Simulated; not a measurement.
# Simulated STM of 1T-PdSTe, 2 layers, AA

Wanted: filled- and empty-state images of 1T-PdSTe, 2 layers, AA.

Calculated with an electronic-structure code; plane-wave DFT, r2SCAN-D4, built-in PAW, in the first sound run; inputs show where later runs differ.

## Step 1: Set-up

The cell holds 6 atoms: 2 Te, 2 Pd and 2 S. Its edges and angles: a = 3.790 Å, b = 3.790 Å, c = 46.832 Å, α = 90.0°, β = 90.0°, γ = 120.0°. Vacuum lies along c.

## Step 2: Relaxing the slab

The starting cell is a guess, so the in-plane lattice and the atoms are relaxed first, with the slab cut off from its images along the normal.

input.yaml reads:

```yaml
crystal:
  lattice:
    - [3.79, 0.0, 0.0]
    - [-1.895, 3.2822362803, 0.0]
    - [0.0, 0.0, 46.8320250522]
  atoms:
    - { symbol: Te, position: [0.6666666667, 0.3333333333, 0.4153140928] }
    - { symbol: Pd, position: [0.0, 0.0, 0.4472705443] }
    - { symbol: S, position: [0.3333333333, 0.6666666667, 0.4663691673] }
    - { symbol: Te, position: [0.6666666667, 0.3333333333, 0.5336308327] }
    - { symbol: Pd, position: [0.0, 0.0, 0.5655872842] }
    - { symbol: S, position: [0.3333333333, 0.6666666667, 0.5846859072] }
  periodic: [true, true, false]
kpoints:
  mp_grid: { grid: [8, 8, 1] }
hamiltonian:
  xc: r2scan
  dispersion: d4
scf:
  occupations: { method: fermi_dirac, width: 0.05 }
  convergence: { dr2_threshold: 1.0e-09 }
relax:
  f_tol: 0.015
  max_steps: 90
  cell: {}
output:
  write_potential: true
  write_density: true
  volumetric_format: npy
```

The run is started by

```sh
$ dft run input.yaml --threads 4 --pin off --max-ram 6144MiB --backend cpu --events-out ev --progress --plain --runs-dir out
```

Numbers of over 12 decimals in the logs are rounded to 6 here.

The program printed:

```text
Warning: relax.cell: scf.convergence.dr2_threshold = 1e-9 eV is looser than the 1.86591809512e-10 eV advised for a relaxation that steers and ends on the stress (1e-10 eV for each atom of the cell: 6, times the square of relax.cell.stress_2d_tol = 0.05 N/m over 17.9 Å (the atoms' height at the walk's start and 5 Å past either face), 2.788e-2 GPa, over a crystal's default 0.05). What an SCF threshold leaves in a stress goes as its square root, and in the free energy as the threshold itself, and one threshold admits the most on a small cell: [figures from the program's tests cut] Set scf.convergence.dr2_threshold to 1.86591809512e-10 eV or tighter. [rest of the remark cut]
Engine: dft, aarch64-unknown-linux-gnu
Pseudopotentials: kind: paw
Pseudopotential: Te, paw, valence charge 16, recommended cutoff 500 eV (meta_gga), Te.paw
Pseudopotential: Pd, paw, valence charge 18, recommended cutoff 500 eV (meta_gga), Pd.paw
Pseudopotential: S, paw, valence charge 6, recommended cutoff 500 eV (meta_gga), S.paw
Functional definition: r2SCAN
  parameter k0 = 0.174
  parameter k1 = 0.065
  parameter a1 = 4.9479
  exchange = r2scan_x(k0 = k0, k1 = k1, a1 = a1)
  correlation = r2scan_c
Crystal: 6 atoms, lattice volume = 582.575 Å³
Basis set: ecut = 500 eV, 14571 PW (Γ), exchange–correlation on 120×120×1440 points (64 copies of the dense FFT grid, shifted against one another)
Bands: 48, of which v1, the nominal top of the filled ones, is band 40 counted from 1 (39 counted from 0)
Symmetry: 6 space group operations
Space group: P3m1 (ITA 156), of the structure as read, at distance tolerance 8.4e-5 Å
k-points: 10 of 64 (time reversal used)
Non-local potential: Te, projectors of the file, l = 0: 2, l = 1: 2, l = 2: 2, l = 3: 2
Non-local potential: Pd, projectors of the file, l = 0: 2, l = 1: 2, l = 2: 2, l = 3: 1
Non-local potential: S, projectors of the file, l = 0: 2, l = 1: 2, l = 2: 2
PAW form: soft (Blöchl's): semilocal exchange-correlation on the pseudo side does not see the compensation charge
PAW frozen core: Te, regenerated for the run's functional (the file was generated under x = pbe(κ = 0.804, μ = 0.219515), c = pbe(β = 0.066725))
PAW frozen core: Pd, regenerated for the run's functional (the file was generated under x = pbe(κ = 0.804, μ = 0.219515), c = pbe(β = 0.066725))
PAW frozen core: S, regenerated for the run's functional (the file was generated under x = pbe(κ = 0.804, μ = 0.219515), c = pbe(β = 0.066725))
PAW one-centre angular grid: Te, 590 points (default); XC on 160 Gauss nodes
PAW one-centre angular grid: Pd, 590 points (default); XC on 160 Gauss nodes
PAW one-centre angular grid: S, 302 points (default); XC on 160 Gauss nodes
Initial density: superposition of atomic densities (neutral atoms: chi_scale 0, normalization atom), corrected by the library's trained network
Initial wavefunctions: pseudopotential atomic-orbital guess
Functional: x = r2scan, c = r2scan; τ floored in thin density (d = 2e-4 eV/Å³)
SCF iter   1: F=—  HF=-29774.017379 eV  |F-HF|=—  |Δ(HF+E_count)|=         —  Δρ=3.97e-3  dr2=6.41e-1  dr2_τ=7.08e-2  ethr=1.77e-3  ⟨swp⟩=21.2  Hψ=3735  notcnv=0
preconditioner: auto → LDOS  [insulator: Δε(μ)=0.184 eV  Ē_g=8.913 eV  σ=0.050 eV  W_gap=0.57  n_scr=70 (ndim 8)  ℏωp=10.2 eV  f_vac=0.751  D(μ)=2.94/eV (n_scr^D=14)  ε∞_Penn≈2.3  β→1.0]
SCF iter   2: F=—  HF=-29774.076502 eV  |F-HF|=—  |Δ(HF+E_count)|=   5.91e-2  Δρ=1.65e-3  dr2=5.87e-2  dr2_τ=1.99e-3  ethr=8.01e-4  ⟨swp⟩=4.0  Hψ=811  notcnv=0  defer=15
SCF iter   3: F=—  HF=-29774.074141 eV  |F-HF|=—  |Δ(HF+E_count)|=   2.36e-3  Δρ=7.18e-4  dr2=2.12e-2  dr2_τ=3.54e-4  ethr=7.33e-5  ⟨swp⟩=3.4  Hψ=927  notcnv=0  defer=15
SCF iter   4: F=—  HF=-29774.073015 eV  |F-HF|=—  |Δ(HF+E_count)|=   1.13e-3  Δρ=2.26e-4  dr2=2.41e-3  dr2_τ=1.72e-5  ethr=2.65e-5  ⟨swp⟩=2.3  Hψ=702  notcnv=0  defer=15
SCF iter   5: F=—  HF=-29774.072984 eV  |F-HF|=—  |Δ(HF+E_count)|=   3.04e-5  Δρ=5.10e-5  dr2=1.06e-4  dr2_τ=1.83e-6  ethr=3.01e-6  ⟨swp⟩=2.4  Hψ=711  notcnv=0  defer=15
SCF iter   6: F=—  HF=-29774.072991 eV  |F-HF|=—  |Δ(HF+E_count)|=   6.95e-6  Δρ=2.21e-5  dr2=3.66e-6  dr2_τ=2.09e-7  ethr=1.32e-7  ⟨swp⟩=3.0  Hψ=944  notcnv=0  defer=15
SCF iter   7: F=—  HF=-29774.073057 eV  |F-HF|=—  |Δ(HF+E_count)|=   6.54e-5  Δρ=1.00e-5  dr2=9.34e-7  dr2_τ=4.31e-8  ethr=4.58e-9  ⟨swp⟩=3.2  Hψ=1035  notcnv=0  defer=15
SCF iter   8: F=—  HF=-29774.073056 eV  |F-HF|=—  |Δ(HF+E_count)|=   8.00e-8  Δρ=2.86e-6  dr2=1.09e-7  dr2_τ=3.64e-9  ethr=1.17e-9  ⟨swp⟩=2.9  Hψ=944  notcnv=0  defer=15
SCF iter   9: F=—  HF=-29774.073057 eV  |F-HF|=—  |Δ(HF+E_count)|=   3.99e-8  Δρ=1.07e-6  dr2=1.49e-8  dr2_τ=6.85e-10  ethr=1.36e-10  ⟨swp⟩=3.1  Hψ=844  notcnv=0  defer=15
SCF iter  10: F=—  HF=-29774.073057 eV  |F-HF|=—  |Δ(HF+E_count)|=   5.79e-9  Δρ=4.03e-7  dr2=1.29e-9  dr2_τ=1.04e-10  ethr=1.86e-11  ⟨swp⟩=3.1  Hψ=940  notcnv=0  defer=15
SCF iter  11: F=-29774.073057 eV  HF=-29774.073057 eV  |F-HF|=1.91e-9  |Δ(HF+E_count)|=   1.32e-9  Δρ=1.79e-7  dr2=5.10e-10  dr2_τ=2.15e-11  ethr=1.25e-12  ⟨swp⟩=11.1  Hψ=3343  notcnv=0
SCF 1 converged in 11 iterations: F = -29774.073057 eV  dr2 = 5.10e-10
  greatest PAW one-centre occupation: 1.003 electrons in one spin orbital (limit 2), on the Pd atom at site 1 (counted from 0), in its partial waves of l = 0
relax step   1: F+E_penalty+E_count = -29774.07305651 eV  Δ(F+E_penalty+E_count) = +0.000e0 eV  max|allowed force component| = 2.222e0 eV/Å  Δτ_max = 0.0000 Å  P = +4.693 N/m  Ω = 582.575 Å³  fix = [c, alpha, beta]  reactions: c +0.000 N/m  (11 SCF iters, accepted)
Crystal: 6 atoms, lattice volume = 578.952 Å³
Basis set: ecut = 500 eV, 14535 PW (Γ), exchange–correlation on 120×120×1440 points (64 copies of the dense FFT grid, shifted against one another)
Initial density: handed on by an earlier stage of this run
Initial wavefunctions: those handed on with the density
iter 1 solved again at ethr=6.89e-4 eV; its pass at ethr=3.10e-3 eV (dr2=5.51e-1 eV) is discarded
SCF iter   1: F=—  HF=-29774.072912 eV  |F-HF|=—  |Δ(HF+E_count)|=         —  Δρ=8.51e-3  dr2=5.62e-1  dr2_τ=1.81e0  ethr=6.89e-4  ⟨swp⟩=2.3  Hψ=2955  notcnv=0
preconditioner: auto → LDOS  [metal: Δε(μ)=0.055 eV  Ē_g=8.662 eV  σ=0.050 eV  W_gap=0.26  n_scr=58 (ndim 8)  ℏωp=10.2 eV  f_vac=0.747  D(μ)=2.32/eV (n_scr^D=12)  β→1.0]
SCF iter   2: F=—  HF=-29774.680702 eV  |F-HF|=—  |Δ(HF+E_count)|=   6.08e-1  Δρ=5.18e-3  dr2=3.43e-1  dr2_τ=1.59e-2  ethr=6.89e-4  ⟨swp⟩=4.3  Hψ=1303  notcnv=0  defer=4
[...]
relax step   6: F+E_penalty+E_count = -29774.76522649 eV  Δ(F+E_penalty+E_count) = -1.963e-3 eV  max|allowed force component| = 1.932e-2 eV/Å  Δτ_max = 0.0296 Å  P = +0.076 N/m  Ω = 578.395 Å³  energy of the carried Pulay correction = +4.648e-4 eV  fix = [c, alpha, beta]  reactions: c +0.000 N/m  (10 SCF iters, accepted)
[...]
relax step   7: F+E_penalty+E_count = -29774.76530888 eV  Δ(F+E_penalty+E_count) = -8.239e-5 eV  max|allowed force component| = 3.254e-3 eV/Å  Δτ_max = 0.0080 Å  P = +0.004 N/m  Ω = 578.969 Å³  energy of the carried Pulay correction = +4.008e-4 eV  fix = [c, alpha, beta]  reactions: c +0.000 N/m  (9 SCF iters, accepted)
Initial wavefunctions: pseudopotential atomic-orbital guess (no wavefunctions were taken with the density)
iter 1 solved again at ethr=9.33e-6 eV; its pass at ethr=3.10e-3 eV (dr2=7.47e-3 eV) is discarded
SCF iter   1: F=—  HF=-29774.764825 eV  |F-HF|=—  |Δ(HF+E_count)|=         —  Δρ=1.20e-5  dr2=2.13e-7  dr2_τ=5.99e-7  ethr=9.33e-6  ⟨swp⟩=4.3  Hψ=5080  notcnv=0
eigensolver tolerance schedule: the retry pair's looser diagonalisation over-reported the residual by 34996.81 of it (diagonalisation noise at an unbounded share of the residual, at the tolerance the schedule requests for it); recorded, not acted on — ethr = c·dr2/N_el stays at c = 1.0e-1
preconditioner: auto → LDOS  [insulator: Δε(μ)=0.203 eV  Ē_g=8.800 eV  σ=0.050 eV  W_gap=0.54  n_scr=58 (ndim 8)  ℏωp=10.2 eV  f_vac=0.760  D(μ)=2.07/eV (n_scr^D=10)  ε∞_Penn≈2.4  β→1.0]
SCF iter   2: F=—  HF=-29774.764890 eV  |F-HF|=—  |Δ(HF+E_count)|=   6.47e-5  Δρ=7.62e-6  dr2=3.35e-7  dr2_τ=4.57e-8  ethr=2.67e-10  ⟨swp⟩=6.2  Hψ=2023  notcnv=0
SCF iter   3: F=—  HF=-29774.764890 eV  |F-HF|=—  |Δ(HF+E_count)|=   4.13e-8  Δρ=2.72e-6  dr2=1.99e-8  dr2_τ=7.02e-9  ethr=2.67e-10  ⟨swp⟩=3.7  Hψ=1062  notcnv=0
SCF iter   4: F=—  HF=-29774.764890 eV  |F-HF|=—  |Δ(HF+E_count)|=   6.33e-9  Δρ=9.11e-7  dr2=6.26e-9  dr2_τ=6.98e-10  ethr=2.48e-11  ⟨swp⟩=3.4  Hψ=1119  notcnv=0
SCF iter   5: F=—  HF=-29774.764890 eV  |F-HF|=—  |Δ(HF+E_count)|=  1.89e-10  Δρ=3.15e-7  dr2=1.82e-9  dr2_τ=8.15e-11  ethr=7.82e-12  ⟨swp⟩=3.0  Hψ=1030  notcnv=0
iter 6 met the thresholds in force, and the SCF goes on: an eigenvalue changes by 7.53 meV, over its tolerance of 1.04 meV (output.eigenvalues, Limitations)
SCF iter   6: F=-29774.764890 eV  HF=-29774.764890 eV  |F-HF|=1.39e-9  |Δ(HF+E_count)|=   1.41e-9  Δρ=9.88e-8  dr2=9.52e-11  dr2_τ=5.29e-12  ethr=1.25e-12  ⟨swp⟩=17.7  Hψ=3667  notcnv=0
iter 7 met the thresholds in force, and the SCF goes on: an eigenvalue changes by 5.75 meV, over its tolerance of 1.02 meV (output.eigenvalues, Limitations)
SCF iter   7: F=-29774.764890 eV  HF=-29774.764890 eV  |F-HF|=5.28e-10  |Δ(HF+E_count)|=  7.09e-10  Δρ=2.66e-8  dr2=1.11e-11  dr2_τ=5.48e-13  ethr=1.00e-12  ⟨swp⟩=10.0  Hψ=3042  notcnv=0
Mixer restart at iter 7: flushing history
SCF iter   8: F=-29774.764890 eV  HF=-29774.764890 eV  |F-HF|=4.22e-10  |Δ(HF+E_count)|=  8.91e-10  Δρ=1.24e-7  dr2=7.27e-10  dr2_τ=4.87e-12  ethr=1.00e-12  ⟨swp⟩=11.7  Hψ=3195  notcnv=0
SCF 8 converged in 8 iterations: F = -29774.764890 eV  dr2 = 7.27e-10
relax step   8: F+E_penalty+E_count = -29774.76488981 eV  Δ(F+E_penalty+E_count) = +4.191e-4 eV  max|allowed force component| = 3.298e-3 eV/Å  Δτ_max = 0.0000 Å  P = +0.001 N/m  Ω = 578.969 Å³  fix = [c, alpha, beta]  reactions: c +0.000 N/m  stress off target by 5.64e-4 N/m on what of the cell is left free  SCF on the basis re-selected at this cell (its energy is not comparable with the rows above)  (8 SCF iters)
basis re-selected at this cell: Δ(F+E_penalty+E_count) = +4.191e-4 eV, ΔP = -0.004 N/m vs the last step (what re-selecting the basis moved, of the pressure what is left beyond the Pulay correction that the steps carried, after the strain that the cell walked since its last selection, with what the two solves' SCF thresholds leave and, on support functions, any second-order correction that the steps lacked; it is no m [...]
WARN: The output density's exchange-correlation potential varies sharply where the density is thin. Do not read a vacuum level from v_tot or v_xc, or from such a field of the output density. On a cell that repeats whose density bears no net charge and no dipole along the vacuum's axis use v_es (v_loc + v_h of the components); under efield.dipole_correction with no amplitude use v_es + v_field, which holds any externa [...]
SCF converged after 8 iterations
an eigenvalue changed by more than its tolerance at an iteration that met the thresholds in force, so the SCF went on 2 times, its first undamped step at iteration 7: the last check found none over its tolerance
Free energy (F): -29774.764890 eV
Harris-Foulkes:  -29774.764890 eV  (|F-HF|=4.22e-10)
Internal energy: -29774.748747 eV  (E = F + TS)
E sigma→0 (E₀):  -29774.756818 eV
Entropy (-TS):   -0.016143 eV (-2.691 meV/atom)
Fermi energy:    -5.348384 eV
--- Per-component energies (eV) ---
  E_band       = -2407.918134
  E_kinetic    = 1599.175611
  E_local      = -411674.110657  (includes V_loc(G=0)·N_el)
  E_nonlocal   = -131.359983
  E_hartree    = 205051.387595
  E_xc         = -733.129312
  E_vxc        = -876.726722  (∫ρ·V_xc dr)
  E_paw        = -18133.916398  (= ΣΔE_a)
  E_vpaw       = -1484.995407  (= ΣTr[D̂ρ^β])
  E_aug_tail   = 0.000142  (compensation charges beyond the density's cutoff)
  E_vtau       = 57.317856  (kinetic-family band-sum trace: ∫τ·v_τ [+ j·A + Jᵃ·Aᵃ] dr)
  E_ewald      = 194248.523179
  E_disp       = -0.764927  (pairwise vdW)
  E_core_change = -0.553996  (= ΣΔE_core)
  E_smearing   = -0.016143  (= −TS)
  E_closure    = -0.000000  (closes the sum)
  Σ components = -29774.764890   (vs F -29774.764890, Δ=0.00e0)
--- Forces (eV/Å), atoms counted from 1 ---
  atom   1  Te     0.00000000     0.00000000     0.00317838
  atom   2  Pd     0.00000000    -0.00000000    -0.00050012
  atom   3  S     -0.00000000     0.00000000    -0.00020736
  atom   4  Te     0.00000000     0.00000000    -0.00329991
  atom   5  Pd    -0.00000000    -0.00000000     0.00206111
  atom   6  S     -0.00000000    -0.00000000    -0.00124159
  max |Σ_I F_I| component: 9.49e-6 eV/Å
--- 2D stress c σ (N/m, compression-positive) ---
        0.000564      -0.000000      -0.000000
        0.000000       0.000564      -0.000000
       -0.000000      -0.000000       0.000000
  P = ½ c Tr σ = 0.0006 N/m
--- Band table (eV; the first three rows and the last of 10) ---
  k-point 0: bands = [... 36 lower, -6.2647, -5.5850, -5.5850, -4.8621, -3.7199, -3.7199, -3.0991, -3.0991, ... 4 higher]
  k-point 1: bands = [... 36 lower, -6.3974, -5.8178, -5.7037, -5.0201, -4.1939, -3.9463, -3.8149, -3.2213, ... 4 higher]
  k-point 2: bands = [... 36 lower, -6.8024, -6.5423, -6.1945, -5.6186, -5.1585, -4.2175, -3.8240, -3.3302, ... 4 higher]
  k-point 9: bands = [... 36 lower, -7.7471, -7.6775, -7.0892, -6.7750, -5.5532, -4.5966, -4.0657, -3.3036, ... 4 higher]
  the weakly bound empty levels are not read free of the cell's end (no_gap_told)
--- Relaxed structure (7 steps of the walk, 7 accepted, 1 SCFs on fresh bases) ---
  F+E_penalty+E_count = -29774.76488981 eV   max|allowed force component| = 3.298e-3 eV/Å   (the final SCF, on the basis selected at the relaxed cell)
  cell:  # Å, volume = 578.9690 Å³
    - [3.778252, 0.0, 0]
    - [-1.889126, 3.272062, 0]
    - [0, 0, 46.8320250522]
  atoms:
    - { symbol: Te, position: [0.666667, 0.333333, 0.419728] }
    - { symbol: Pd, position: [0, 0, 0.451957] }
    - { symbol: S, position: [0.333333, 0.666667, 0.477104] }
    - { symbol: Te, position: [0.666667, 0.333333, 0.526264] }
    - { symbol: Pd, position: [0, 0, 0.556464] }
    - { symbol: S, position: [0.333333, 0.666667, 0.581342] }
```

Run time: 2.2 min. Hardware: 4 threads of Arm Neoverse V2, shared host; peak memory 2.2 GiB.

Relaxation path:

| step | energy less that of the first step (eV) | largest force component (eV/Å) | volume (Å³) |
| --- | --- | --- | --- |
| 1 | 0.0000 | 2.2216 | 582.58 |
| 2 | -0.5636 | 0.6306 | 578.95 |
| 3 | -0.6592 | 0.3834 | 570.91 |
| 4 | -0.6788 | 0.2360 | 573.83 |
| 5 | -0.6902 | 0.0554 | 577.56 |
| 6 | -0.6922 | 0.0193 | 578.40 |
| 7 | -0.6923 | 0.0033 | 578.97 |
| 8* | -0.6918 | 0.0033 | 578.97 |

Relaxation steps marked * repeat the geometry before them on a plane-wave basis chosen anew for their cell, so energy and pressure can jump there.

Forces are held to the 6 operations that the run works with; a distortion that breaks them can't arise in this run.

```csv
cell as run,before,after,change
a (Å),3.790,3.778,-0.3 %
b (Å),3.790,3.778,-0.3 %
```

The atoms that moved most (Å, along periodic axes as changes of fractional coordinates times the final cell, across vacuum about the mean position):

```
atom     dx     dy      dz  length
  S3  0.000  0.000   0.503   0.503
 Pd5  0.000  0.000  -0.427   0.427
 Te4  0.000  0.000  -0.345   0.345
 Pd2  0.000  0.000   0.219   0.219
 Te1  0.000  0.000   0.207   0.207
  S6  0.000  0.000  -0.157   0.157
```

The relaxed structure:

```cif
data_structure
_symmetry_space_group_name_H-M 'P 1'
_symmetry_Int_Tables_number 1
_cell_length_a 3.7783
_cell_length_b 3.7783
_cell_length_c 46.8320
_cell_angle_alpha 90.000
_cell_angle_beta 90.000
_cell_angle_gamma 120.000
_cell_volume 578.97
loop_
_atom_site_label
_atom_site_type_symbol
_atom_site_fract_x
_atom_site_fract_y
_atom_site_fract_z
_atom_site_occupancy
Te1 Te 0.66667 0.33333 0.41973 1
Pd2 Pd 0.00000 0.00000 0.45196 1
S3 S 0.33333 0.66667 0.47710 1
Te4 Te 0.66667 0.33333 0.52626 1
Pd5 Pd 0.00000 0.00000 0.55646 1
S6 S 0.33333 0.66667 0.58134 1
```

This step gave:

| Quantity | Value |
| --- | --- |
| energy at zero smearing | -29774.7568 eV |

The lattice constant a goes from 3.790 to 3.778 Å.

[end of part 1 of 4]

[Logs are printed without paths, hosts, clocks, repeated set-up lines and the standing remarks that a program may print on its own settings, such as how far it seeks lower states.]

[Hosts, paths, dates, database ids (printed as entryN), source tags and the programs' standing remarks are cut or masked in the printed files.]
